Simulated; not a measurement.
# TiC (model cell, started as wurtzite): heat capacity C_V against temperature, fitted and tested on a withheld row

System: TiC (model cell, started as wurtzite), 2 Ti and 2 C in the cell, space group P6_3/mmc. Cell as run: a = 3.583, b = 3.583, c = 4.250 Å, angles 90.0, 90.0, 120.0°, 4 atoms. From the study “TiC (model cell, started as wurtzite): from the cell to its phonons”.

Method: DFT PBEsol, scalar-relativistic, plane waves, PAW. Settings shared by all rows: cutoff 420 eV, 12×12×10 k-mesh, 3×3×2 q-mesh, Methfessel-Paxton occupations, smearing width 0.15 eV. The program's warnings: phonon interpolation lacks quadrupole term. The q mesh stands for a supercell only 8.5 Å across, so branches between the solved wavevectors are rough. The starting cell was built on a prototype and not taken from a measurement, so the phase need not exist. These are harmonic frequencies at zero temperature: anharmonic shifts, linewidths and thermal expansion are left out.

Harmonic thermodynamic functions per atom, from the density of states. Interpolated from a 3×3×2 q mesh, rough between the solved points.

The table, with one value held back:

| temperature (K) | heat capacity C_V (J/mol-atom/K) |
| --- | --- |
| 0 | 0.00 |
| 50 | 0.93 |
| 100 | 4.32 |
| 200 | 12.08 |
| 300 | 17.17 |
| 400 | 19.96 |
| 500 | 21.54 |
| 600 | 22.49 |
| 700 | ? |
| 800 | 23.51 |
| 900 | 23.80 |
| 1000 | 24.01 |

Q: Choose a law, fit it, and give the withheld heat capacity C_V (temperature = 700 K).

**Law.** At high temperature the harmonic heat capacity approaches 3R as C_V = 3R (1 − Θ²/20T²), a straight line in 1/T², with Θ the second-moment Debye temperature. Only rows above 0.85 × 3R are used. In symbols, C_V = c0 + c1 (10⁴/T²), with heat capacity C_V in J/mol-atom/K.

**Fit.** Least squares on 5 rows: the means are 0.0211498 for 10⁴/T² and 23.07 for the value; the sums about the means are Sxx = 6.3161e-4 and Sxy = -0.0520237. So c1 = Sxy/Sxx = -82.3666 and c0 = 23.07 − c1 × 0.0211498 = 24.812.

| temperature (K) | 10⁴/T² | computed | fit | computed − fit |
| --- | --- | --- | --- | --- |
| 500 | 0.04 | 21.54 | 21.517 | 0.023 |
| 600 | 0.027778 | 22.49 | 22.524 | -0.034 |
| 800 | 0.015625 | 23.51 | 23.525 | -0.015 |
| 900 | 0.012346 | 23.80 | 23.795 | 0.005 |
| 1000 | 0.01 | 24.01 | 23.988 | 0.022 |

The intercept, 24.81, stands against 3R = 24.94 J/(mol K). From the slope, Θ = √(−20 × 10⁴ c1 / c0) = 815 K. The 1/T⁴ term that the line leaves out flattens the slope, so this Θ is somewhat low.

**Prediction.** At temperature = 700 K, 10⁴/T² = 0.020408, so the law predicts 23.131 J/mol-atom/K. The computed value is 23.10 J/mol-atom/K, 0.031 below the prediction (0.1 % of it). The row lies between fitted rows, so this is an interpolation. The miss is 1.4 times the rms residual of the fit, 0.022.

Run time: 3.2 min on 4 threads of Arm Neoverse V2, shared host (DFPT phonons, PBEsol, TiC, 4 atoms, k-mesh 12×12×10, cutoff 420 eV, q-mesh 3×3×2).

[Hosts, paths, dates, database ids (printed as entryN), source tags and the programs' standing remarks are cut or masked in the printed files.]
